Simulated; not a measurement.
## Stack of V2COS MXene under W2NCl2 MXene, shifted by a third of the diagonal in a perpendicular field

Wanted: the out-of-plane response of the stack of V2COS MXene under W2NCl2 MXene, shifted by a third of the diagonal. A positive field points along +c.

Main program and level: unnamed code; plane-wave DFT, LDA, built-in PAW.

**1. The structure**

The cell holds 10 atoms: 1 S, 2 V, 1 C, 1 O, 2 Cl, 2 W and 1 N. Cell: a = 3.033 Å, b = 3.033 Å, c = 59.023 Å, α = 90.0°, β = 90.0°, γ = 120.0°. Regions: layer 1: V2COS MXene, 5 atoms (1 S, 2 V, 1 C and 1 O); layer 2: W2NCl2 MXene, 5 atoms (2 Cl, 2 W and 1 N). Vacuum lies along c.

**2. Relaxing the slab**

The starting cell is a guess, so the in-plane lattice and the atoms are relaxed first, with the slab cut off from its images along the normal.

The input, input.yaml:

```yaml
crystal:
  lattice:
    - [3.03303, 0.0, 0.0]
    - [-1.516515, 2.6266810304, 0.0]
    - [0.0, 0.0, 59.0229533693]
  atoms:
    - { symbol: S, position: [0.3333333333, 0.6666666667, 0.3812076271] }
    - { symbol: V, position: [0.6666666667, 0.3333333333, 0.4098900161], spin: 2.0 }
    - { symbol: C, position: [0.0, 0.0, 0.430026503] }
    - { symbol: V, position: [0.3333333333, 0.6666666667, 0.4501629899], spin: 2.0 }
    - { symbol: O, position: [0.6666666667, 0.3333333333, 0.4681334158] }
    - { symbol: Cl, position: [0.6666666667, 0.3333333333, 0.5189610995] }
    - { symbol: W, position: [0.0, 0.0, 0.5484611069], spin: 1.0 }
    - { symbol: "N", position: [0.3333333333, 0.6666666667, 0.5688767362] }
    - { symbol: W, position: [0.6666666667, 0.3333333333, 0.5892923654], spin: 1.0 }
    - { symbol: Cl, position: [0.0, 0.0, 0.6187923729] }
  periodic: [true, true, false]
magnetization:
  spin_polarized: true
kpoints:
  mp_grid: { grid: [12, 12, 1] }
hamiltonian:
  xc: lda
scf:
  occupations: { method: fermi_dirac, width: 0.05 }
  convergence: { dr2_threshold: 1.0e-09 }
relax:
  f_tol: 0.004
  max_steps: 90
  cell: {}
output:
  write_potential: true
  write_density: true
  volumetric_format: npy
```

Launch:

```
> dft run input.yaml --threads 4 --pin off --max-ram 12288MiB --backend cpu --events-out ev --progress --plain --runs-dir out
```

Numbers of over 12 decimals in the logs are rounded to 6 here.

The program printed:

```text
Warning: relax.cell: scf.convergence.dr2_threshold = 1e-9 eV is looser than the 1.73279506858e-10 eV advised for a relaxation that steers and ends on the stress (1e-10 eV for each atom of the cell: 10, times the square of relax.cell.stress_2d_tol = 0.05 N/m over 24.0 Å (the atoms' height at the walk's start and 5 Å past either face), 2.081e-2 GPa, over a crystal's default 0.05). What an SCF threshold leaves in a stress goes as its square root, and in the free energy as the threshold itself, and one threshold admits the most on a small cell: [figures from the program's tests cut] Set scf.convergence.dr2_threshold to 1.73279506858e-10 eV or tighter. [rest of the remark cut]
Engine: dft, x86_64-unknown-linux-gnu
Pseudopotentials: kind: paw
Pseudopotential: S, paw, valence charge 6, recommended cutoff 420 eV (normal), S.paw
Pseudopotential: V, paw, valence charge 13, recommended cutoff 420 eV (normal), V.paw
Pseudopotential: C, paw, valence charge 4, recommended cutoff 420 eV (normal), C.paw
Pseudopotential: O, paw, valence charge 6, recommended cutoff 420 eV (normal), O.paw
Pseudopotential: Cl, paw, valence charge 7, recommended cutoff 420 eV (normal), Cl.paw
Pseudopotential: W, paw, valence charge 14, recommended cutoff 420 eV (normal), W.paw
Pseudopotential: N, paw, valence charge 5, recommended cutoff 420 eV (normal), N.paw
Functional definition: SPW92
  exchange = slater_x
  correlation = pw_c
Crystal: 10 atoms, lattice volume = 470.224 Å³
Basis set: ecut = 420 eV, 9077 PW (Γ)
Bands: 58, of which v1, the nominal top of the filled ones, is band 45 counted from 1 (44 counted from 0)
Symmetry: 6 space group operations
Space group: P3m1 (ITA 156), of the structure as read, at distance tolerance 7.8e-5 Å
Magnetic group: BNS 156.49 (UNI 1279), of the structure as read, at distance tolerance 7.8e-5 Å
k-points: 19 of 144 (time reversal used)
Non-local potential: S, projectors of the file, l = 0: 2, l = 1: 2, l = 2: 2
Non-local potential: V, projectors of the file, l = 0: 3, l = 1: 2, l = 2: 3, l = 3: 1
Non-local potential: C, projectors of the file, l = 0: 2, l = 1: 2, l = 2: 1
Non-local potential: O, projectors of the file, l = 0: 2, l = 1: 2, l = 2: 1
Non-local potential: Cl, projectors of the file, l = 0: 2, l = 1: 2, l = 2: 2
Non-local potential: W, projectors of the file, l = 0: 3, l = 1: 2, l = 2: 2, l = 3: 1
Non-local potential: N, projectors of the file, l = 0: 2, l = 1: 2, l = 2: 1
PAW form: soft (Blöchl's): semilocal exchange-correlation on the pseudo side does not see the compensation charge
PAW frozen core: S, regenerated for the run's functional, and the local potential with it (the file was generated under x = pbe(κ = 0.804, μ = 0.219515), c = pbe(β = 0.066725))
PAW frozen core: V, regenerated for the run's functional, and the local potential with it (the file was generated under x = pbe(κ = 0.804, μ = 0.219515), c = pbe(β = 0.066725))
PAW frozen core: C, regenerated for the run's functional, and the local potential with it (the file was generated under x = pbe(κ = 0.804, μ = 0.219515), c = pbe(β = 0.066725))
PAW frozen core: O, regenerated for the run's functional, and the local potential with it (the file was generated under x = pbe(κ = 0.804, μ = 0.219515), c = pbe(β = 0.066725))
PAW frozen core: Cl, regenerated for the run's functional, and the local potential with it (the file was generated under x = pbe(κ = 0.804, μ = 0.219515), c = pbe(β = 0.066725))
PAW frozen core: W, regenerated for the run's functional, and the local potential with it (the file was generated under x = pbe(κ = 0.804, μ = 0.219515), c = pbe(β = 0.066725))
PAW frozen core: N, regenerated for the run's functional, and the local potential with it (the file was generated under x = pbe(κ = 0.804, μ = 0.219515), c = pbe(β = 0.066725))
PAW one-centre angular grid: S, 110 points (default); XC on 64 Gauss nodes
PAW one-centre angular grid: V, 590 points (default); XC on 64 Gauss nodes
PAW one-centre angular grid: C, 110 points (default); XC on 64 Gauss nodes
PAW one-centre angular grid: O, 110 points (default); XC on 64 Gauss nodes
PAW one-centre angular grid: Cl, 110 points (default); XC on 64 Gauss nodes
PAW one-centre angular grid: W, 590 points (default); XC on 64 Gauss nodes
PAW one-centre angular grid: N, 110 points (default); XC on 64 Gauss nodes
Starting moments: Σ|m| = 6 μB on 4 of 10 sites
Initial wavefunctions: pseudopotential atomic-orbital guess
Functional: x = slater, c = lda
SCF iter   1: F=—  HF=-30121.607785 eV  |F-HF|=—  |Δ(HF+E_count)|=         —  Δρ=3.97e-2 (↑3.97e-2 ↓3.20e-2)  dr2=2.27e2  dr2_m=8.37e-1  M=3.284 μB ∫|m|=3.812 μB  β_m=0.30  ethr=3.10e-3  ⟨swp⟩=15.1  Hψ=15218  notcnv=0  defer=10
Mixer restart at iter 1: flushing history
preconditioner: auto → LDOS  [metal: Δε(μ)=0.014 eV  Ē_g=9.715 eV  σ=0.050 eV  W_gap=0.07  n_scr=38 (ndim 8)  ℏωp=12.9 eV  f_vac=0.702  D(μ)=5.32/eV (n_scr^D=26)]
spin=Collinear: LDOS preconditioning applied to the charge; magnetization (m = ρ↑ − ρ↓) channel mixes plain (no charge-response kernel on spin).
SCF iter   2: F=—  HF=-30114.974009 eV  |F-HF|=—  |Δ(HF+E_count)|=    6.63e0  Δρ=2.45e-2 (↑2.45e-2 ↓1.89e-2)  dr2=6.54e1  dr2_m=5.55e-1  M=2.870 μB ∫|m|=3.427 μB  β_m=0.50  ethr=3.10e-3  ⟨swp⟩=3.8  Hψ=5063  notcnv=0  defer=118
SCF iter   3: F=—  HF=-30112.739098 eV  |F-HF|=—  |Δ(HF+E_count)|=    2.23e0  Δρ=9.42e-3 (↑9.42e-3 ↓8.49e-3)  dr2=4.55e0  dr2_m=2.73e-1  M=1.896 μB ∫|m|=2.619 μB  β_m=0.75  ethr=3.10e-3  ⟨swp⟩=4.4  Hψ=5391  notcnv=0  defer=95
SCF iter   4: F=—  HF=-30113.151421 eV  |F-HF|=—  |Δ(HF+E_count)|=   4.12e-1  Δρ=7.72e-3 (↑7.72e-3 ↓3.99e-3)  dr2=4.57e-1  dr2_m=1.26e-1  M=1.259 μB ∫|m|=1.844 μB  β_m=0.83  ethr=3.10e-3  ⟨swp⟩=3.1  Hψ=3864  notcnv=0  defer=79
SCF iter   5: F=—  HF=-30113.361763 eV  |F-HF|=—  |Δ(HF+E_count)|=   2.10e-1  Δρ=2.76e-3 (↑2.76e-3 ↓2.61e-3)  dr2=4.30e-1  dr2_m=2.02e-2  M=0.525 μB ∫|m|=0.826 μB  β_m=0.82  ethr=5.14e-4  ⟨swp⟩=4.3  Hψ=4990  notcnv=0  defer=80
SCF iter   6: F=—  HF=-30113.392285 eV  |F-HF|=—  |Δ(HF+E_count)|=   3.05e-2  Δρ=2.22e-3 (↑2.22e-3 ↓1.00e-3)  dr2=3.11e-1  dr2_m=6.99e-3  M=0.241 μB ∫|m|=0.404 μB  β_m=0.83  ethr=4.83e-4  ⟨swp⟩=2.6  Hψ=3578  notcnv=0  defer=75
SCF iter   7: F=—  HF=-30113.399206 eV  |F-HF|=—  |Δ(HF+E_count)|=         —  Δρ=1.68e-3 (↑1.53e-3 ↓1.68e-3)  dr2=1.10e-2  dr2_m=1.02e-2  M=0.036 μB ∫|m|=0.097 μB  β_m=0.83  ethr=3.50e-4  ⟨swp⟩=2.9  Hψ=3803  notcnv=0  defer=74
[...]
relax step  10: F+E_penalty+E_count = -30114.69057137 eV  Δ(F+E_penalty+E_count) = -2.891e-4 eV  max|allowed force component| = 5.060e-4 eV/Å  Δτ_max = 0.0016 Å  P = -0.002 N/m  Ω = 429.684 Å³  energy of the carried Pulay correction = +2.169e-4 eV  fix = [c, alpha, beta]  reactions: c -0.000 N/m  (8 SCF iters, accepted)
iter 1 solved again at ethr=2.99e-7 eV; its pass at ethr=3.10e-3 eV (dr2=2.66e-4 eV) is discarded
SCF iter   1: F=—  HF=-30114.690402 eV  |F-HF|=—  |Δ(HF+E_count)|=         —  Δρ=1.83e-6 (↑1.81e-6 ↓1.83e-6)  dr2=1.67e-8  dr2_m=1.25e-11  M=0.000 μB ∫|m|=0.000 μB  β_m=0.65  ethr=2.99e-7  ⟨swp⟩=7.3  Hψ=27210  notcnv=0
eigensolver tolerance schedule: the retry pair's looser diagonalisation over-reported the residual by 15906.70 of it (diagonalisation noise at an unbounded share of the residual, at the tolerance the schedule requests for it); recorded, not acted on — ethr = c·dr2/N_el stays at c = 1.0e-1
spin=Collinear: LDOS preconditioning applied to the charge; magnetization (m = ρ↑ − ρ↓) channel mixes plain (no charge-response kernel on spin).
SCF iter   2: F=—  HF=-30114.690313 eV  |F-HF|=—  |Δ(HF+E_count)|=   8.84e-5  Δρ=8.58e-7 (↑8.58e-7 ↓8.44e-7)  dr2=9.69e-9  dr2_m=3.30e-12  M=0.000 μB ∫|m|=0.000 μB  β_m=0.41  ethr=1.88e-11  ⟨swp⟩=7.9  Hψ=11248  notcnv=0
SCF iter   3: F=—  HF=-30114.690313 eV  |F-HF|=—  |Δ(HF+E_count)|=   3.68e-9  Δρ=5.54e-7 (↑5.54e-7 ↓5.47e-7)  dr2=1.82e-9  dr2_m=3.21e-12  M=0.000 μB ∫|m|=0.000 μB  β_m=0.70  ethr=1.09e-11  ⟨swp⟩=3.1  Hψ=3914  notcnv=0
SCF iter   4: F=-30114.690313 eV  HF=-30114.690313 eV  |F-HF|=3.64e-10  |Δ(HF+E_count)|=  9.13e-10  Δρ=1.42e-7 (↑1.36e-7 ↓1.42e-7)  dr2=7.35e-10  dr2_m=2.56e-13  M=0.000 μB ∫|m|=0.000 μB  ethr=1.12e-12  ⟨swp⟩=17.3  Hψ=21811  notcnv=0
the starting moments were not kept: the SCF closed with an absolute magnetisation of 9.3e-7 μB, where they sum to 6 μB in size (4 sites). That is at most 0.1 of that sum. Measured as dr2_m measures the in/out step, that magnetisation stands 2.8e-13 eV from none, at or under the dr2_threshold of 1.0e-9 eV: it is no larger than a step whose dr2_m would equal this threshold.
SCF 11 converged in 4 iterations: F = -30114.690313 eV  dr2 = 7.35e-10
relax step  11: F+E_penalty+E_count = -30114.69031316 eV  Δ(F+E_penalty+E_count) = +2.582e-4 eV  max|allowed force component| = 5.161e-4 eV/Å  Δτ_max = 0.0000 Å  P = -0.006 N/m  Ω = 429.684 Å³  fix = [c, alpha, beta]  reactions: c -0.000 N/m  stress off target by 6.12e-3 N/m on what of the cell is left free  SCF on the basis re-selected at this cell (its energy is not comparable with the rows above)  (4 SCF iters)
basis re-selected at this cell: Δ(F+E_penalty+E_count) = +2.582e-4 eV, ΔP = -0.004 N/m vs the last step (what re-selecting the basis moved, of the pressure what is left beyond the Pulay correction that the steps carried, after the strain that the cell walked since its last selection, with what the two solves' SCF thresholds leave and, on support functions, any second-order correction that the steps lacked; it is no m [...]
WARN: The output density's exchange-correlation potential varies sharply where the density is thin. Do not read a vacuum level from v_tot or v_xc, or from such a field of the output density. On a cell that repeats whose density bears no net charge and no dipole along the vacuum's axis use v_es (v_loc + v_h of the components); under efield.dipole_correction with no amplitude use v_es + v_field, which holds any externa [...]
SCF converged after 4 iterations
Magnetization: 0.0000 μB (44.5000 up, 44.5000 down)
Absolute magnetization: 0.0000 μB (∫|ρ↑−ρ↓|, with the PAW one-centre terms)
Spin contamination: 0.0000 ħ² per cell (⟨S²⟩ above its minimum at these occupations)
Per-site moments (μB) at R_I (Å): [(-4.5984197226900736e-9, 0.958975), (9.80045584098312e-9, 0.821447), (-1.3193674820772873e-7, 0.821447), (4.085648194434024e-7, 0.805272), (-9.94953769485811e-8, 0.805272), (-2.2978131054392975e-11, 1.015971), (1.3911327423231447e-8, 0.905946), (-1.469462545806817e-8, 0.901016), (1.653414398744376e-8, 0.901016), (-1.1891724095432664e-9, 1.023206)]
Free energy (F): -30114.690313 eV
Harris-Foulkes:  -30114.690313 eV  (|F-HF|=3.64e-10)
Internal energy: -30114.654283 eV  (E = F + TS)
E sigma→0 (E₀):  -30114.672298 eV
Entropy (-TS):   -0.036030 eV (-3.603 meV/atom)
Fermi energy:    -4.748493 eV
--- Per-component energies (eV) ---
  E_band       = -2315.446452
  E_kinetic    = 2417.690468
  E_local      = -940121.912716  (includes V_loc(G=0)·N_el)
  E_nonlocal   = 141.804775
  E_hartree    = 468671.880681
  E_xc         = -1284.113556
  E_vxc        = -1376.754664  (∫ρ·V_xc dr)
  E_paw        = -20916.145553  (= ΣΔE_a)
  E_vpaw       = -720.034971  (= ΣTr[D̂ρ^β])
  E_aug_tail   = 0.003176  (compensation charges beyond the density's cutoff)
  E_ewald      = 460974.105858
  E_core_change = 2.032584  (= ΣΔE_core)
  E_smearing   = -0.036030  (= −TS)
  E_closure    = 0.000000  (closes the sum)
  Σ components = -30114.690313   (vs F -30114.690313, Δ=0.00e0)
--- Forces (eV/Å), atoms counted from 1 ---
  atom   1  S      0.00000000     0.00000000     0.00001729
  atom   2  V      0.00000000     0.00000000     0.00001798
  atom   3  C      0.00000000    -0.00000000     0.00015095
  atom   4  V      0.00000000    -0.00000000    -0.00002531
  atom   5  O      0.00000000     0.00000000    -0.00030868
  atom   6  Cl     0.00000000     0.00000000    -0.00029728
  atom   7  W      0.00000000    -0.00000000     0.00010792
  atom   8  N      0.00000000    -0.00000000     0.00002979
  atom   9  W      0.00000000     0.00000000     0.00056663
  atom  10  Cl     0.00000000    -0.00000000     0.00024644
  max |Σ_I F_I| component: 5.06e-4 eV/Å
--- 2D stress c σ (N/m, compression-positive) ---
       -0.006116       0.000000      -0.000000
        0.000000      -0.006116      -0.000000
       -0.000000      -0.000000      -0.000000
  P = ½ c Tr σ = -0.0061 N/m
--- Band table (eV; the first three rows and the last of 38) ---
  k-point 0 ↑: bands = [... 41 lower, -5.9124, -5.5617, -5.5617, -4.9108, -4.9108, -4.7537, -4.2923, -4.2923, ... 9 higher]
  k-point 1 ↑: bands = [... 41 lower, -5.8266, -5.7316, -5.6910, -5.1017, -5.0060, -4.7163, -4.3722, -4.1784, ... 9 higher]
  k-point 2 ↑: bands = [... 41 lower, -5.9358, -5.6069, -5.5444, -5.3758, -5.2867, -4.4833, -4.3056, -4.1153, ... 9 higher]
  k-point 18 ↓: bands = [... 41 lower, -5.4298, -5.1985, -5.1789, -4.5562, -4.3544, -3.7329, -3.3733, -3.3659, ... 9 higher]
  the weakly bound empty levels are not read free of the cell's end (no_gap_told)
--- Relaxed structure (9 steps of the walk, 9 accepted, 2 SCFs on fresh bases) ---
  F+E_penalty+E_count = -30114.69031316 eV   max|allowed force component| = 5.161e-4 eV/Å   (the final SCF, on the basis selected at the relaxed cell)
  cell:  # Å, volume = 429.6842 Å³
    - [2.899338, 0, 0]
    - [-1.449669, 2.510901, 0]
    - [0, 0, 59.0229533693]
  atoms:
    - { symbol: S, position: [0.333333, 0.666667, 0.383415] }
    - { symbol: V, position: [0.666667, 0.333333, 0.410747] }
    - { symbol: C, position: [-2.0266746477375383e-17, -2.2204460492583904e-17, 0.429023] }
    - { symbol: V, position: [0.333333, 0.666667, 0.448728] }
    - { symbol: O, position: [0.666667, 0.333333, 0.465746] }
    - { symbol: Cl, position: [0.666667, 0.333333, 0.514576] }
    - { symbol: W, position: [-2.5935003159790346e-17, -2.2204460492584705e-17, 0.545186] }
    - { symbol: N, position: [0.333333, 0.666667, 0.569274] }
    - { symbol: W, position: [0.666667, 0.333333, 0.593048] }
    - { symbol: Cl, position: [-4.617900653107249e-18, -2.220446049258473e-17, 0.624062] }
```

The job ended after 4.6 min (4 threads of AMD EPYC 9R14 (Zen 4), shared host; peak memory 1.5 GiB).

The steps of the relaxation:

```csv
step,energy less that of the first step (eV),largest force component (eV/Å),volume (Å³)
1,0.0000,1.8433,470.22
2,-1.1081,0.8268,446.12
3,-1.2401,0.2208,418.67
4,-1.3019,0.1301,432.27
5,-1.3062,0.0364,430.27
6,-1.3063,0.0269,430.17
7,-1.3064,0.0060,430.07
8,-1.3064,0.0001,430.07
9*,-1.2930,0.0014,430.07
10,-1.2933,0.0005,429.68
11*,-1.2930,0.0005,429.68
```

Relaxation steps marked * repeat the geometry before them on a plane-wave basis chosen anew for their cell, so energy and pressure can jump there.

The run keeps the 6 symmetry operations that it works with, so distortions that break them were not tested.

```csv
cell as run,before,after,change
a (Å),3.033,2.899,-4.4 %
b (Å),3.033,2.899,-4.4 %
```

The atoms that moved most (Å, along periodic axes as changes of fractional coordinates times the final cell, across vacuum about the mean position):

```csv
atom,dx,dy,dz,length
Cl10,0.000,0.000,0.311,0.311
Cl6,0.000,0.000,-0.259,0.259
W9,0.000,0.000,0.222,0.222
W7,0.000,0.000,-0.193,0.193
O5,0.000,0.000,-0.141,0.141
S1,0.000,0.000,0.130,0.130
V4,0.000,0.000,-0.085,0.085
C3,0.000,0.000,-0.059,0.059
```

Numbers from this step:

```
energy at zero smearing : -30114.6723 eV
```

The lattice constant a goes from 3.033 to 2.899 Å.

(Part 1 of 3 ends here.)

[Logs are printed without paths, hosts, clocks, repeated set-up lines and the standing remarks that a program may print on its own settings, such as how far it seeks lower states.]

[Hosts, paths, dates, database ids (printed as entryN), source tags and the programs' standing remarks are cut or masked in the printed files.]

[Maps of the electrostatic potential energy from the program leave out the sawtooth potential of an applied field or a dipole correction, so their vacuum need not be flat; planar profiles and work functions include it.]
